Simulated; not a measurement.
Planning a run of the program on BN (honeycomb monolayer). The input:

```yaml
crystal:
  lattice:
    - [2.4862481565, 0.0, 0.0]
    - [-1.2431240782, 2.1749030946, 0.0]
    - [0.0, 0.0, 23.2]
  atoms:
    - { symbol: B, position: [0.3336983431, 0.6673966862, 0.5] }
    - { symbol: "N", position: [0.6663016569, 0.3326033138, 0.5] }
  periodic: [true, true, false]
kpoints:
  mp_grid: { grid: [9, 9, 1] }
  band_path:
    path: [[0.0, 0.0, 0.0], [0.5, 0.0, 0.0], [0.3333333333, 0.3333333333, 0.0]]
    npoints: 1
hamiltonian:
  xc: hse06
  pseudopotentials: { kind: paw, paw: { folder: soft_1 } }
scf:
  occupations: { method: fixed }
  n_extra_bands: 4
output:
  eigenvalues: true
```

```sh
dft run input.yaml --threads 4 --pin off --max-ram 17510MiB --backend cpu --events-out ev --progress --plain --runs-dir out
```

Q: Estimate wall time and host memory on 4 threads of Arm Neoverse V2, shared host.

It took 28 s; on shared hardware allow 14 s to 55 s. Peak host memory was 2.4 GiB. The sizes that set the cost: 2411 plane waves a state, 25 irreducible k points and 13 SCF cycles.

Exact exchange couples every pair of k points and filled bands, so it costs far more than a semilocal run.

[Paths, hosts, dates, memory and timing lines, banners, echoed tables and standing remarks are left out of the program output.]

[Logs are printed without paths, hosts, clocks, repeated set-up lines and the standing remarks that a program may print on its own settings, such as how far it seeks lower states.]

[Runs of the session that timed out or met a known fault of the program may be left out.]

[Cells called generated may have been cut or substituted from an entry of the Crystallography Open Database or the Materials Project.]

[Hosts, paths, dates, database ids (printed as entryN), source tags and the programs' standing remarks are cut or masked in the printed files.]
